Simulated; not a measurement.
Entries from a set of simulations; values are calculated unless marked as measured.

**Is Ti-W-W-Ti stack of (111) layers a stable metal?**

The cell holds 4 atoms: 2 Ti and 2 W. Its edges and angles: a = 2.761 Å, b = 2.761 Å, c = 37.592 Å, α = 90.0°, β = 90.0°, γ = 120.0°. Vacuum lies along c.

```
method                                              : DFT PBEsol, scalar-relativistic, plane waves, PAW; PAW set soft_1
program                                             : unnamed code
settings of one run                                 : cutoff 420 eV, 9×9×1 k-mesh, Methfessel-Paxton occupations, smearing width 0.2 eV, 3×3×1 q-mesh, PAW set soft 1
cost                                                : 6 runs, 15 min in all on 4 threads of Arm Neoverse V1, shared host (the runs of this entry)
notes                                               : Values taken over the cell’s volume include its vacuum. The program’s warnings: symmetry narrowed by fft grid and vibrations at or below zero. No spin–orbit coupling, which matters for W. The structure is a hand-built model. The structure was built by hand as an ordered model, and its stability against other phases was not tested.
phonon run of the rows without a label of their own : PBEsol, q 3×3×1, k 9×9×1
softest mode on the q mesh                          : -91.3 cm⁻¹ at q = (0, 0, 0)
highest frequency, solved or plainly interpolated   : 222 cm⁻¹
```

The lattice is dynamically unstable at this level: a mode at q = (0, 0, 0) is imaginary, 91.3i cm⁻¹, so no harmonic coupling constant or resistivity is defined for this structure. These meshes are coarse, and single modes of a metal can move by tens of cm⁻¹ with the k mesh. Spin–orbit coupling, left out here, matters for W.

[Logs are printed without paths, hosts, clocks, repeated set-up lines and the standing remarks that a program may print on its own settings, such as how far it seeks lower states.]

[Hosts, paths, dates, database ids (printed as entryN), source tags and the programs' standing remarks are cut or masked in the printed files.]
